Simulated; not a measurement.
# Nb2N(OH)2 MXene monolayer in a perpendicular field

Aim: how the Nb2N(OH)2 MXene monolayer screens a field along its normal, and what the field does to its bands. A positive field points along +c.

Program: an electronic-structure code. Level of theory: plane-wave DFT, PBE-D3(BJ), built-in PAW. Results are calculated unless marked as measured.

### 1. Starting point

The cell holds 7 atoms: 2 H, 2 O, 2 Nb and 1 N. Its edges and angles: a = 3.079 Å, b = 3.079 Å, c = 44.558 Å, α = 90.0°, β = 90.0°, γ = 120.0°. Vacuum lies along c.

### 2. Relaxation

The starting cell is a guess, so the in-plane lattice and the atoms are relaxed first, with the slab cut off from its images along the normal.

input.yaml

```yaml
crystal:
  lattice:
    - [3.079076, 0.0, 0.0]
    - [-1.539538, 2.6665580362, 0.0]
    - [0.0, 0.0, 44.5581836167]
  atoms:
    - { symbol: H, position: [0.3333333333, 0.6666666667, 0.4241645073] }
    - { symbol: O, position: [0.3333333333, 0.6666666667, 0.4461582225] }
    - { symbol: Nb, position: [0.6666666667, 0.3333333333, 0.4727340466], spin: 1.0 }
    - { symbol: "N", position: [0.0, 0.0, 0.5] }
    - { symbol: Nb, position: [0.3333333333, 0.6666666667, 0.5272659534], spin: 1.0 }
    - { symbol: O, position: [0.6666666667, 0.3333333333, 0.5538417775] }
    - { symbol: H, position: [0.6666666667, 0.3333333333, 0.5758354927] }
  periodic: [true, true, false]
magnetization:
  spin_polarized: true
kpoints:
  mp_grid: { grid: [12, 12, 1] }
hamiltonian:
  xc: pbe
  dispersion: d3bj
scf:
  occupations: { method: fermi_dirac, width: 0.05 }
  convergence: { dr2_threshold: 1.0e-09 }
relax:
  f_tol: 0.004
  max_steps: 90
  cell: {}
output:
  write_potential: true
  write_density: true
  volumetric_format: npy
```

The run is started by

```bash
$ dft run input.yaml --threads 4 --pin off --max-ram 6144MiB --backend cpu --events-out ev --progress --plain --runs-dir out
```

Numbers of over 12 decimals in the logs are rounded to 6 here.

The log of the run:

```text
Warning: relax.cell: scf.convergence.dr2_threshold = 1e-9 eV is looser than the 2.49255156039e-10 eV advised for a relaxation that steers and ends on the stress (1e-10 eV for each atom of the cell: 7, times the square of relax.cell.stress_2d_tol = 0.05 N/m over 16.8 Å (the atoms' height at the walk's start and 5 Å past either face), 2.984e-2 GPa, over a crystal's default 0.05). What an SCF threshold leaves in a stress goes as its square root, and in the free energy as the threshold itself, and one threshold admits the most on a small cell: [figures from the program's tests cut] Set scf.convergence.dr2_threshold to 2.49255156039e-10 eV or tighter. [rest of the remark cut]
Engine: dft, aarch64-unknown-linux-gnu
Pseudopotentials: kind: paw
Pseudopotential: H, paw, valence charge 1, recommended cutoff 420 eV (normal), H.paw
Pseudopotential: O, paw, valence charge 6, recommended cutoff 420 eV (normal), O.paw
Pseudopotential: Nb, paw, valence charge 13, recommended cutoff 420 eV (normal), Nb.paw
Pseudopotential: N, paw, valence charge 5, recommended cutoff 420 eV (normal), N.paw
Functional definition: PBE
  parameter kappa = 0.804
  parameter beta = 0.066725
  exchange = pbe_x(kappa = kappa, mu = beta*pi^2/3)
  correlation = pbe_c(beta = beta)
Crystal: 7 atoms, lattice volume = 365.847 Å³
Basis set: ecut = 420 eV, 7097 PW (Γ), exchange–correlation on 48×48×600 points (8 copies of the dense FFT grid, shifted against one another)
Bands: 31, of which v1, the nominal top of the filled ones, is band 23 counted from 1 (22 counted from 0)
Symmetry: 12 space group operations
Space group: P-3m1 (ITA 164), of the structure as read, at distance tolerance 7.2e-5 Å
Magnetic group: BNS 164.85 (UNI 1315), of the structure as read, at distance tolerance 7.2e-5 Å
k-points: 19 of 144
Non-local potential: H, projectors of the file, l = 0: 2, l = 1: 1
Non-local potential: O, projectors of the file, l = 0: 2, l = 1: 2, l = 2: 1
Non-local potential: Nb, projectors of the file, l = 0: 3, l = 1: 2, l = 2: 2, l = 3: 1
Non-local potential: N, projectors of the file, l = 0: 2, l = 1: 2, l = 2: 1
PAW form: soft (Blöchl's): semilocal exchange-correlation on the pseudo side does not see the compensation charge
PAW one-centre angular grid: H, 110 points (default); XC on 64 Gauss nodes
PAW one-centre angular grid: O, 110 points (default); XC on 64 Gauss nodes
PAW one-centre angular grid: Nb, 590 points (default); XC on 64 Gauss nodes
PAW one-centre angular grid: N, 110 points (default); XC on 64 Gauss nodes
Initial density: superposition of atomic densities (neutral atoms: chi_scale 0, normalization atom)
Starting moments: Σ|m| = 2 μB on 2 of 7 sites
Initial wavefunctions: pseudopotential atomic-orbital guess
Functional: x = pbe(κ = 0.804, μ = 0.219515), c = pbe(β = 0.066725)
SCF iter   1: F=—  HF=-10665.896058 eV  |F-HF|=—  |Δ(HF+E_count)|=         —  Δρ=3.97e-2 (↑3.97e-2 ↓3.71e-2)  dr2=3.07e1  dr2_m=9.31e-2  M=1.042 μB ∫|m|=1.074 μB  β_m=0.30  ethr=3.10e-3  ⟨swp⟩=17.2  Hψ=9734  notcnv=0
Mixer restart at iter 1: flushing history
preconditioner: auto → LDOS  [metal: Δε(μ)=0.028 eV  Ē_g=11.542 eV  σ=0.050 eV  W_gap=0.14  n_scr=26 (ndim 8)  ℏωp=9.7 eV  f_vac=0.789  D(μ)=2.40/eV (n_scr^D=14)]
spin=Collinear: LDOS preconditioning applied to the charge; magnetization (m = ρ↑ − ρ↓) channel mixes plain (no charge-response kernel on spin).
SCF iter   2: F=—  HF=-10660.655726 eV  |F-HF|=—  |Δ(HF+E_count)|=    5.24e0  Δρ=2.43e-2 (↑2.43e-2 ↓2.22e-2)  dr2=1.19e1  dr2_m=4.57e-2  M=1.052 μB ∫|m|=1.082 μB  β_m=0.47  ethr=3.10e-3  ⟨swp⟩=5.2  Hψ=3425  notcnv=0  defer=55
SCF iter   3: F=—  HF=-10658.865755 eV  |F-HF|=—  |Δ(HF+E_count)|=    1.79e0  Δρ=1.05e-2 (↑1.05e-2 ↓7.12e-3)  dr2=1.03e1  dr2_m=3.07e-2  M=0.610 μB ∫|m|=0.666 μB  β_m=0.63  ethr=3.10e-3  ⟨swp⟩=7.5  Hψ=4383  notcnv=0  defer=56
SCF iter   4: F=—  HF=-10658.628781 eV  |F-HF|=—  |Δ(HF+E_count)|=   2.37e-1  Δρ=5.50e-3 (↑5.50e-3 ↓3.39e-3)  dr2=3.04e0  dr2_m=1.28e-2  M=0.599 μB ∫|m|=0.639 μB  β_m=0.76  ethr=3.10e-3  ⟨swp⟩=5.9  Hψ=2665  notcnv=0  defer=46
SCF iter   5: F=—  HF=-10658.547416 eV  |F-HF|=—  |Δ(HF+E_count)|=   8.14e-2  Δρ=2.48e-3 (↑2.48e-3 ↓1.13e-3)  dr2=6.79e-1  dr2_m=5.77e-3  M=0.521 μB ∫|m|=0.545 μB  β_m=0.88  ethr=3.10e-3  ⟨swp⟩=4.0  Hψ=1953  notcnv=0  defer=44
SCF iter   6: F=—  HF=-10658.530847 eV  |F-HF|=—  |Δ(HF+E_count)|=   1.66e-2  Δρ=1.17e-3 (↑1.17e-3 ↓7.62e-4)  dr2=6.68e-2  dr2_m=2.94e-3  M=0.361 μB ∫|m|=0.380 μB  β_m=0.94  ethr=1.51e-3  ⟨swp⟩=4.9  Hψ=2247  notcnv=0  defer=60
SCF iter   7: F=—  HF=-10658.533210 eV  |F-HF|=—  |Δ(HF+E_count)|=         —  Δρ=1.17e-3 (↑1.17e-3 ↓1.15e-3)  dr2=3.75e-3  dr2_m=4.42e-3  M=0.118 μB ∫|m|=0.135 μB  β_m=0.94  ethr=1.49e-4  ⟨swp⟩=5.7  Hψ=2587  notcnv=0  defer=54
SCF iter   8: F=—  HF=-10658.534108 eV  |F-HF|=—  |Δ(HF+E_count)|=   8.98e-4  Δρ=3.34e-4 (↑3.07e-4 ↓3.34e-4)  dr2=3.25e-4  dr2_m=3.24e-4  M=0.042 μB ∫|m|=0.048 μB  β_m=0.97  ethr=8.34e-6  ⟨swp⟩=4.0  Hψ=2859  notcnv=0  defer=44
SCF iter   9: F=—  HF=-10658.534784 eV  |F-HF|=—  |Δ(HF+E_count)|=   6.76e-4  Δρ=6.52e-5 (↑6.52e-5 ↓6.37e-5)  dr2=2.83e-4  dr2_m=3.83e-6  M=0.004 μB ∫|m|=0.006 μB  β_m=0.99  ethr=7.22e-7  ⟨swp⟩=4.3  Hψ=3088  notcnv=0  defer=44
SCF iter  10: F=—  HF=-10658.534895 eV  |F-HF|=—  |Δ(HF+E_count)|=   1.11e-4  Δρ=4.89e-5 (↑4.89e-5 ↓4.42e-5)  dr2=1.95e-4  dr2_m=3.89e-6  M=-0.001 μB ∫|m|=0.003 μB  β_m=0.99  ethr=6.30e-7  ⟨swp⟩=3.7  Hψ=2405  notcnv=0  defer=44
SCF iter  11: F=—  HF=-10658.534925 eV  |F-HF|=—  |Δ(HF+E_count)|=   2.98e-5  Δρ=1.97e-5 (↑1.63e-5 ↓1.97e-5)  dr2=7.35e-6  dr2_m=1.11e-7  M=0.000 μB ∫|m|=0.000 μB  β_m=0.97  ethr=4.34e-7  ⟨swp⟩=2.9  Hψ=1839  notcnv=0  defer=44
SCF iter  12: F=—  HF=-10658.535015 eV  |F-HF|=—  |Δ(HF+E_count)|=   9.03e-5  Δρ=7.69e-6 (↑7.18e-6 ↓7.69e-6)  dr2=1.89e-6  dr2_m=7.86e-9  M=-0.000 μB ∫|m|=0.000 μB  β_m=0.88  ethr=1.63e-8  ⟨swp⟩=3.9  Hψ=2769  notcnv=0  defer=44
SCF iter  13: F=—  HF=-10658.535017 eV  |F-HF|=—  |Δ(HF+E_count)|=   2.01e-6  Δρ=2.44e-6 (↑2.29e-6 ↓2.44e-6)  dr2=2.00e-7  dr2_m=7.24e-9  M=-0.000 μB ∫|m|=0.000 μB  β_m=0.94  ethr=4.19e-9  ⟨swp⟩=3.0  Hψ=2049  notcnv=0  defer=44
SCF iter  14: F=—  HF=-10658.535018 eV  |F-HF|=—  |Δ(HF+E_count)|=   5.47e-7  Δρ=1.28e-6 (↑9.01e-7 ↓1.28e-6)  dr2=1.40e-8  dr2_m=4.37e-10  M=0.000 μB ∫|m|=0.000 μB  β_m=0.82  ethr=4.43e-10  ⟨swp⟩=3.6  Hψ=2418  notcnv=0  defer=44
[...]
relax step  12: F+E_penalty+E_count = -10659.39608443 eV  Δ(F+E_penalty+E_count) = +2.268e-4 eV  max|allowed force component| = 9.532e-4 eV/Å  Δτ_max = 0.0005 Å  P = -0.001 N/m  Ω = 405.462 Å³  energy of the carried Pulay correction = -1.968e-3 eV  fix = [c, alpha, beta]  reactions: c -0.000 N/m  (7 SCF iters, accepted)
iter 1 solved again at ethr=1.12e-7 eV; its pass at ethr=3.10e-3 eV (dr2=5.05e-5 eV) is discarded
SCF iter   1: F=—  HF=-10659.397186 eV  |F-HF|=—  |Δ(HF+E_count)|=         —  Δρ=1.78e-5 (↑1.78e-5 ↓1.78e-5)  dr2=1.98e-6  dr2_m=3.12e-11  M=-0.000 μB ∫|m|=0.000 μB  β_m=0.65  ethr=1.12e-7  ⟨swp⟩=7.3  Hψ=14874  notcnv=0
preconditioner: auto → LDOS  [metal: Δε(μ)=0.099 eV  Ē_g=9.114 eV  σ=0.050 eV  W_gap=0.45  n_scr=22 (ndim 8)  ℏωp=9.2 eV  f_vac=0.797  D(μ)=2.40/eV (n_scr^D=14)]
spin=Collinear: LDOS preconditioning applied to the charge; magnetization (m = ρ↑ − ρ↓) channel mixes plain (no charge-response kernel on spin).
SCF iter   2: F=—  HF=-10659.397689 eV  |F-HF|=—  |Δ(HF+E_count)|=   5.03e-4  Δρ=6.15e-6 (↑6.13e-6 ↓6.15e-6)  dr2=1.83e-7  dr2_m=8.56e-12  M=-0.000 μB ∫|m|=0.000 μB  β_m=0.47  ethr=4.40e-9  ⟨swp⟩=4.3  Hψ=2578  notcnv=0
SCF iter   3: F=—  HF=-10659.397814 eV  |F-HF|=—  |Δ(HF+E_count)|=   1.25e-4  Δρ=3.70e-6 (↑3.70e-6 ↓3.70e-6)  dr2=1.30e-7  dr2_m=4.55e-12  M=-0.000 μB ∫|m|=0.000 μB  β_m=0.73  ethr=4.07e-10  ⟨swp⟩=3.6  Hψ=1947  notcnv=0
SCF iter   4: F=—  HF=-10659.397915 eV  |F-HF|=—  |Δ(HF+E_count)|=   1.01e-4  Δρ=1.40e-6 (↑1.39e-6 ↓1.40e-6)  dr2=7.05e-8  dr2_m=1.07e-12  M=-0.000 μB ∫|m|=0.000 μB  β_m=0.79  ethr=2.89e-10  ⟨swp⟩=3.8  Hψ=1975  notcnv=0
SCF iter   5: F=—  HF=-10659.397940 eV  |F-HF|=—  |Δ(HF+E_count)|=   2.52e-5  Δρ=5.53e-7 (↑5.50e-7 ↓5.53e-7)  dr2=2.85e-8  dr2_m=1.59e-13  M=-0.000 μB ∫|m|=0.000 μB  β_m=0.89  ethr=1.57e-10  ⟨swp⟩=2.7  Hψ=1821  notcnv=0
SCF iter   6: F=—  HF=-10659.397942 eV  |F-HF|=—  |Δ(HF+E_count)|=   2.36e-6  Δρ=2.98e-7 (↑2.98e-7 ↓2.94e-7)  dr2=6.50e-9  dr2_m=1.69e-13  M=-0.000 μB ∫|m|=0.000 μB  β_m=0.84  ethr=6.33e-11  ⟨swp⟩=2.4  Hψ=1607  notcnv=0
SCF iter   7: F=—  HF=-10659.397943 eV  |F-HF|=—  |Δ(HF+E_count)|=   5.24e-7  Δρ=7.82e-8 (↑7.74e-8 ↓7.82e-8)  dr2=1.75e-9  dr2_m=2.98e-14  M=-0.000 μB ∫|m|=0.000 μB  β_m=0.92  ethr=1.44e-11  ⟨swp⟩=3.0  Hψ=1911  notcnv=0
SCF iter   8: F=-10659.397943 eV  HF=-10659.397943 eV  |F-HF|=1.62e-10  |Δ(HF+E_count)|=   1.93e-8  Δρ=3.37e-8 (↑3.37e-8 ↓3.31e-8)  dr2=1.07e-10  dr2_m=3.41e-15  M=-0.000 μB ∫|m|=0.000 μB  ethr=2.22e-12  ⟨swp⟩=17.1  Hψ=8563  notcnv=0
the starting moments were not kept: the SCF closed with an absolute magnetisation of 1.1e-7 μB, where they sum to 2 μB in size (2 sites). That is at most 0.1 of that sum. Measured as dr2_m measures the in/out step, that magnetisation stands 5.0e-16 eV from none, at or under the dr2_threshold of 1.0e-9 eV: it is no larger than a step whose dr2_m would equal this threshold.
SCF 13 converged in 8 iterations: F = -10659.397943 eV  dr2 = 1.07e-10
relax step  13: F+E_penalty+E_count = -10659.39794284 eV  Δ(F+E_penalty+E_count) = -1.858e-3 eV  max|allowed force component| = 1.213e-3 eV/Å  Δτ_max = 0.0000 Å  P = +0.008 N/m  Ω = 405.462 Å³  fix = [c, alpha, beta]  reactions: c +0.000 N/m  stress off target by 8.25e-3 N/m on what of the cell is left free  SCF on the basis re-selected at this cell (its energy is not comparable with the rows above)  (8 SCF iters)
basis re-selected at this cell: Δ(F+E_penalty+E_count) = -1.858e-3 eV, ΔP = +0.010 N/m vs the last step (what re-selecting the basis moved, of the pressure what is left beyond the Pulay correction that the steps carried, after the strain that the cell walked since its last selection, with what the two solves' SCF thresholds leave and, on support functions, any second-order correction that the steps lacked; it is no m [...]
WARN: The output density's exchange-correlation potential varies sharply where the density is thin. Do not read a vacuum level from v_tot or v_xc, or from such a field of the output density. On a cell that repeats whose density bears no net charge and no dipole along the vacuum's axis use v_es (v_loc + v_h of the components); under efield.dipole_correction with no amplitude use v_es + v_field, which holds any externa [...]
SCF converged after 8 iterations
Magnetization: -0.0000 μB (22.5000 up, 22.5000 down)
Absolute magnetization: 0.0000 μB (∫|ρ↑−ρ↓|, with the PAW one-centre terms)
Spin contamination: 0.0000 ħ² per cell (⟨S²⟩ above its minimum at these occupations)
Per-site moments (μB) at R_I (Å): [(-9.533078278399435e-10, 0.402624), (1.3539192466320992e-9, 0.402624), (-3.993839433523613e-9, 0.883336), (5.796001898373691e-9, 0.883336), (-3.993839551026305e-9, 0.883336), (1.3539192705149022e-9, 0.402624), (-9.533078182646107e-10, 0.402624)]
Free energy (F): -10659.397943 eV
Harris-Foulkes:  -10659.397943 eV  (|F-HF|=1.62e-10)
Internal energy: -10659.378060 eV  (E = F + TS)
E sigma→0 (E₀):  -10659.388002 eV
Entropy (-TS):   -0.019883 eV (-2.840 meV/atom)
Fermi energy:    -2.443709 eV
--- Per-component energies (eV) ---
  E_band       = -986.731101
  E_kinetic    = 1303.773069
  E_local      = -188108.057441  (includes V_loc(G=0)·N_el)
  E_nonlocal   = 384.775521
  E_hartree    = 93227.158602
  E_xc         = -576.960284
  E_vxc        = -714.317116  (∫ρ·V_xc dr)
  E_paw        = -6591.966474  (= ΣΔE_a)
  E_vpaw       = -307.224470  (= ΣTr[D̂ρ^β])
  E_aug_tail   = 0.002685  (compensation charges beyond the density's cutoff)
  E_ewald      = 89703.282674
  E_disp       = -1.386412  (pairwise vdW)
  E_smearing   = -0.019883  (= −TS)
  E_closure    = 0.000000  (closes the sum)
  Σ components = -10659.397943   (vs F -10659.397943, Δ=0.00e0)
--- Forces (eV/Å), atoms counted from 1 ---
  atom   1  H     -0.00000000    -0.00000000     0.00121252
  atom   2  O      0.00000000    -0.00000000    -0.00055719
  atom   3  Nb    -0.00000000     0.00000000    -0.00015112
  atom   4  N      0.00000000     0.00000000     0.00000000
  atom   5  Nb     0.00000000    -0.00000000     0.00015112
  atom   6  O      0.00000000     0.00000000     0.00055719
  atom   7  H     -0.00000000     0.00000000    -0.00121252
  max |Σ_I F_I| component: 2.28e-17 eV/Å
--- 2D stress c σ (N/m, compression-positive) ---
        0.008249       0.000000      -0.000000
        0.000000       0.008249       0.000000
       -0.000000       0.000000       0.000000
  P = ½ c Tr σ = 0.0082 N/m
--- Band table (eV; the first three rows and the last of 38) ---
  k-point 0 ↑: bands = [... 19 lower, -7.4051, -4.6235, -4.6235, -2.9350, -2.6969, -2.6055, -2.2166, -1.0223, ... 4 higher]
  k-point 1 ↑: bands = [... 19 lower, -7.5110, -4.7581, -4.4594, -2.9304, -2.5684, -2.5052, -2.0700, -1.1164, ... 4 higher]
  k-point 2 ↑: bands = [... 19 lower, -7.7243, -5.1081, -4.0364, -2.9812, -2.4040, -2.1127, -1.6430, -1.1772, ... 4 higher]
  k-point 18 ↓: bands = [... 19 lower, -8.4140, -3.9353, -3.9353, -3.4590, -0.8704, -0.8704, -0.2168, 0.8295, ... 4 higher]
  the weakly bound empty levels are not read free of the cell's end (no_gap_told)
--- Relaxed structure (11 steps of the walk, 10 accepted, 2 SCFs on fresh bases) ---
  F+E_penalty+E_count = -10659.39794284 eV   max|allowed force component| = 1.213e-3 eV/Å   (the final SCF, on the basis selected at the relaxed cell)
  cell:  # Å, volume = 405.4621 Å³
    - [3.241500, 0.0, 0]
    - [-1.620750, 2.807222, 0]
    - [0, 0, 44.5581836167]
  atoms:
    - { symbol: H, position: [0.333333, 0.666667, 0.425362] }
    - { symbol: O, position: [0.333333, 0.666667, 0.447267] }
    - { symbol: Nb, position: [0.666667, 0.333333, 0.476642] }
    - { symbol: N, position: [0, 0, 0.5] }
    - { symbol: Nb, position: [0.333333, 0.666667, 0.523358] }
    - { symbol: O, position: [0.666667, 0.333333, 0.552733] }
    - { symbol: H, position: [0.666667, 0.333333, 0.574638] }
```

Wall time 2.3 min (4 threads of Arm Neoverse V1, shared host); peak memory 1 GiB.

Relaxation path:

```
step  energy less that of the first step (eV)  largest force component (eV/Å)  volume (Å³)
   1                                   0.0000                          2.7448       365.85
   2                                  -0.4779                          0.2927       366.42
   3                                  -0.4856                          0.2841       369.36
   4                                  -0.5212                          1.1297       373.92
   5                                  -0.7941                          0.3477       392.37
   6                                  -0.7829                          0.8143       407.05
   7                                  -0.8153                          0.1338       400.69
   8                                  -0.8161                          0.0230       402.59
   9                                  -0.8162                          0.0034       402.54
 10*                                  -0.8613                          0.0060       402.54
  11                                  -0.8613                          0.0060       405.09
  12                                  -0.8611                          0.0010       405.46
 13*                                  -0.8629                          0.0012       405.46
```

Relaxation steps marked * repeat the geometry before them on a plane-wave basis chosen anew for their cell, so energy and pressure can jump there. Relaxation step 6 was tried and not accepted.

Forces are held to the 12 operations that the run works with; a distortion that breaks them can't arise in this run.

```
cell as run  before  after  change
      a (Å)   3.079  3.242  +5.3 %
      b (Å)   3.079  3.242  +5.3 %
```

The atoms that moved most (Å, along periodic axes as changes of fractional coordinates times the final cell, across vacuum about the mean position):

```
atom     dx     dy      dz  length
 Nb3  0.000  0.000   0.174   0.174
 Nb5  0.000  0.000  -0.174   0.174
  H1  0.000  0.000   0.053   0.053
  H7  0.000  0.000  -0.053   0.053
  O6  0.000  0.000  -0.049   0.049
  O2  0.000  0.000   0.049   0.049
```

Numbers from this step:

```yaml
energy_at_zero_smearing: -10659.3880 eV
```

The lattice constant a goes from 3.079 to 3.242 Å.

(Continued in part 2 of 4.)

[Logs are printed without paths, hosts, clocks, repeated set-up lines and the standing remarks that a program may print on its own settings, such as how far it seeks lower states.]

[Hosts, paths, dates, database ids (printed as entryN), source tags and the programs' standing remarks are cut or masked in the printed files.]

[Maps of the electrostatic potential energy from the program leave out the sawtooth potential of an applied field or a dipole correction, so their vacuum need not be flat; planar profiles and work functions include it.]
